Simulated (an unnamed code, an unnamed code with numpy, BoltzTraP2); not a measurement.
# Strain and the band edges of KCaI3 (invented, perovskite type), part 2 of 2

Wanted: volume and shear deformation potentials of KCaI3 (invented, perovskite type), with elastic constants from the same runs. The cell was relaxed beforehand at this level; its volume lies 15.3 % under that of the starting entry.

unnamed code; DFT PBEsol, scalar-relativistic, plane waves, PAW.

So far. Step 6 (Strained cell: along z, +0.5 %): At this level the gap is 3.20 eV on the k-mesh of the self-consistent run, which can miss the band edges. Step 7 (Strained cell: along z, -0.5 %): The run ends at a pressure of 0.08 GPa.

## Step 8: Strained cell: shear along [111], +0.5 %

A shear along [111] gives the trigonal potential and C44.

The cell differs from the one that the last finished run ended in (c 6.024 → 6.054 Å, α 90.0 → 89.4°, β 90.0 → 89.4°, γ 90.0 → 89.4°).

File input.yaml:

```yaml
crystal:
  lattice:
    - [6.0542562069, 0.030271281, 0.030271281]
    - [0.030271281, 6.0542562069, 0.030271281]
    - [0.030271281, 0.030271281, 6.0542562069]
  atoms:
    - { symbol: K, position: [0.0, 0.0, 0.0] }
    - { symbol: Ca, position: [0.5, 0.5, 0.5] }
    - { symbol: I, position: [0.5, 0.5, 0.0] }
    - { symbol: I, position: [0.5, 0.0, 0.5] }
    - { symbol: I, position: [0.0, 0.5, 0.5] }
kpoints:
  mp_grid: { grid: [4, 4, 4] }
hamiltonian:
  xc: pbesol
scf:
  occupations: { method: gaussian, width: 0.01 }
  n_extra_bands: 9
output:
  forces: true
  stress: true
  eigenvalues: true
  eigenstates: { kpoints: [[0.0, 0.0, 0.0], [0.5, 0.5, 0.5], [0.5, 0.5, 0.5]] }
  write_potential: true
  volumetric_format: npy
```

Command:

```sh
$ dft run input.yaml --threads 4 --pin off --max-ram 9216MiB --backend cpu --events-out ev --progress --plain --runs-dir out
```

Numbers of over 12 decimals in the logs are rounded to 6 here.

Log:

```text
[...]
Crystal: 5 atoms, lattice volume = 221.896 Å³
Basis set: ecut = 420 eV, 4367 PW (Γ), exchange–correlation on 90×90×90 points (8 copies of the dense FFT grid, shifted against one another)
Bands: 44, of which v1, the nominal top of the filled ones, is band 35 counted from 1 (34 counted from 0)
Symmetry: 12 space group operations
[...]
k-points: 13 of 64
[...]
k-point 0: bands = [... 31 lower, 2.5307, 2.8248, 2.8789, 2.8789, 6.4012, 6.8172, 6.8172, 6.8264, ... 5 higher]
  k-point 1: bands = [... 31 lower, 2.3275, 2.4098, 2.7334, 2.7924, 6.8706, 6.9883, 7.3590, 7.3635, ... 5 higher]
  k-point 2: bands = [... 31 lower, 2.0629, 2.3174, 2.6892, 2.7573, 6.9356, 7.8898, 8.0156, 8.0176, ... 5 higher]
  k-point 12: bands = [... 31 lower, 1.7435, 3.1908, 3.1989, 3.1989, 7.0023, 8.4585, 8.4585, 8.5306, ... 5 higher]
[key lines of the parts left out:]
SCF converged after 8 iterations
Free energy (F): -25614.032357 eV
Fermi energy:    4.800067 eV
P = ⅓ Tr σ = -0.0026 GPa (-0.026 kbar)
```

Elapsed: 1.1 s, on 4 threads of AMD EPYC 9R45, shared host; peak memory 0.68 GiB; 3.9 s of CPU time.

From the run's Fermi level; bands 1 to 35 are filled. Levels at the listed points:

```
 k1   k2   k3  band 33 (eV)  band 34 (eV)  band 35 (eV)  band 36 (eV)  band 37 (eV)  band 38 (eV)
  0    0    0        -1.975        -1.921        -1.921         1.601         2.017         2.017
0.5  0.5  0.5        -1.609        -1.601        -1.601         2.202         3.658         3.658
0.5  0.5  0.5        -1.609        -1.601        -1.601         2.202         3.658         3.658
```

The run ends at a pressure of 0.00 GPa.

## Step 9: Strained cell: shear along [111], -0.5 %

The opposite sign, so that central differences cancel the even orders.

The cell differs from the one that the last finished run ended in (α 89.4 → 90.6°, β 89.4 → 90.6°, γ 89.4 → 90.6°).

input.yaml: that of step 8 with these lines changed.

```diff
@@ -2,5 +2,5 @@
   lattice:
-    - [6.0542562069, 0.030271281, 0.030271281]
-    - [0.030271281, 6.0542562069, 0.030271281]
-    - [0.030271281, 0.030271281, 6.0542562069]
+    - [6.0542562069, -0.030271281, -0.030271281]
+    - [-0.030271281, 6.0542562069, -0.030271281]
+    - [-0.030271281, -0.030271281, 6.0542562069]
   atoms:
```

Log:

```text
[...]
Crystal: 5 atoms, lattice volume = 221.896 Å³
Basis set: ecut = 420 eV, 4355 PW (Γ), exchange–correlation on 90×90×90 points (8 copies of the dense FFT grid, shifted against one another)
Bands: 44, of which v1, the nominal top of the filled ones, is band 35 counted from 1 (34 counted from 0)
Symmetry: 12 space group operations
[...]
k-points: 13 of 64
[...]
k-point 0: bands = [... 31 lower, 2.5129, 2.8453, 2.8453, 2.8931, 6.4012, 6.8194, 6.8207, 6.8207, ... 5 higher]
  k-point 1: bands = [... 31 lower, 2.3312, 2.4093, 2.7340, 2.7919, 6.8704, 6.9886, 7.3608, 7.3616, ... 5 higher]
  k-point 2: bands = [... 31 lower, 2.0629, 2.3174, 2.6894, 2.7571, 6.9356, 7.8899, 8.0142, 8.0190, ... 5 higher]
  k-point 12: bands = [... 31 lower, 1.7435, 3.1938, 3.1938, 3.2010, 7.0023, 8.4343, 8.5066, 8.5066, ... 5 higher]
[key lines of the parts left out:]
SCF converged after 7 iterations
Free energy (F): -25614.032354 eV
Fermi energy:    4.801070 eV
P = ⅓ Tr σ = -0.0026 GPa (-0.026 kbar)
```

Elapsed: 1.1 s, on 4 threads; peak memory 0.68 GiB.

From the run's Fermi level; bands 1 to 35 are filled. Levels at the listed points:

```csv
k1,k2,k3,band 33 (eV),band 34 (eV),band 35 (eV),band 36 (eV),band 37 (eV),band 38 (eV)
0,0,0,-1.956,-1.956,-1.908,1.6,2.018,2.02
0.5,0.5,0.5,-1.607,-1.607,-1.6,2.201,3.633,3.706
0.5,0.5,0.5,-1.607,-1.607,-1.6,2.201,3.633,3.706
```

The run ends at a pressure of 0.00 GPa.

## Step 10: Deformation potentials

Levels of different cells share no zero. Differences between bands need none; single edges are taken against the potential at the nuclei and a deep semicore band.

This step: DFT PBEsol, scalar-relativistic, plane waves, PAW (unnamed code with numpy post-processing).

Numbers from this step:

* bulk modulus: 17 GPa
* conduction volume potential: -1.486 eV, from the deepest semicore band
* valence volume potential: -1.346 eV, from the deepest semicore band
* C11: 38.3 GPa
* C12: 6.4 GPa
* C44: 4.7 GPa
* effective acoustic potentials: 1.49 eV, electrons, as the scattering model takes them: the volume part, with a shear part where a uniaxial potential or b and d were obtained; below cubic symmetry the r.m.s. over the strain directions that were run, each counted once
* volume deformation potential of the gap: -0.14 eV, dE_gap/dlnV
* pressure coefficient of the gap: 8.2 meV/GPa

Central differences at +-0.005; hydro per unit volume strain; trig: xy = yz = xz; mean over a degenerate set; potential at the nuclei: smooth potential under a Gaussian of 0.2 Å, mean over atoms; neither reference gives absolute potentials. Deformation, by row:

```csv
strain,band,point,kx (Å⁻¹),ky (Å⁻¹),kz (Å⁻¹),"dE/d(strain), from the electrostatic potential at the nuclei (eV)",the same from the deepest semicore band (eV),lowest branch less the mean (eV),highest branch less the mean (eV)
hydro,conduction,Γ,0,0,0,0.075,-1.486,-,-
hydro,conduction,R,-0.519,-0.519,-0.519,1.29,-0.271,-,-
hydro,valence,R,-0.519,-0.519,-0.519,0.215,-1.346,0,0
zz,conduction,Γ,0,0,0,0.078,-1.726,-,-
zz,conduction,R,-0.519,-0.519,-0.519,1.292,-0.512,-,-
zz,valence,R,-0.519,-0.519,-0.519,0.217,-1.587,-0.757,1.515
trig,conduction,Γ,0,0,0,0.003,0.005,-,-
trig,conduction,R,-0.519,-0.519,-0.519,-0.002,0,-,-
trig,valence,R,-0.519,-0.519,-0.519,-0.003,-0.001,-1.015,0.508
```

One per cent more volume, by uniform scaling, moves the gap of 3.21 eV by -1 meV.

## Step 11: What came out

| Item | Value |
| --- | --- |
| bulk modulus | 17 GPa |
| conduction volume potential | -1.486 eV, from the deepest semicore band |
| valence volume potential | -1.346 eV, from the deepest semicore band |
| C11 | 38.3 GPa |
| C12 | 6.4 GPa |
| C44 | 4.7 GPa |
| effective acoustic potentials | 1.49 eV, electrons, as the scattering model takes them: the volume part, with a shear part where a uniaxial potential or b and d were obtained; below cubic symmetry the r.m.s. over the strain directions that were run, each counted once |
| volume deformation potential of the gap | -0.14 eV, dE_gap/dlnV |
| pressure coefficient of the gap | 8.2 meV/GPa |

The gap changes by -0.14 eV per unit of uniform volume strain, and by 8 meV per GPa of hydrostatic pressure. The gap hardly moves with uniform scaling of the cell. Differences between bands need no reference. Shifts of a single edge depend on the reference, and neither one used here is absolute. Spin–orbit coupling is left out, which can shift and split bands of the heavier elements. The structure was built on a prototype and is not known to exist; its stability against other structures was not tested. A zone-centre mode is imaginary: this structure is unstable and would distort.

[Launcher and loader lines and one remark on files are left out of these logs.]

[Logs are printed without paths, hosts, clocks, repeated set-up lines and the standing remarks that a program may print on its own settings, such as how far it seeks lower states.]

[Hosts, paths, dates, database ids (printed as entryN), source tags and the programs' standing remarks are cut or masked in the printed files.]
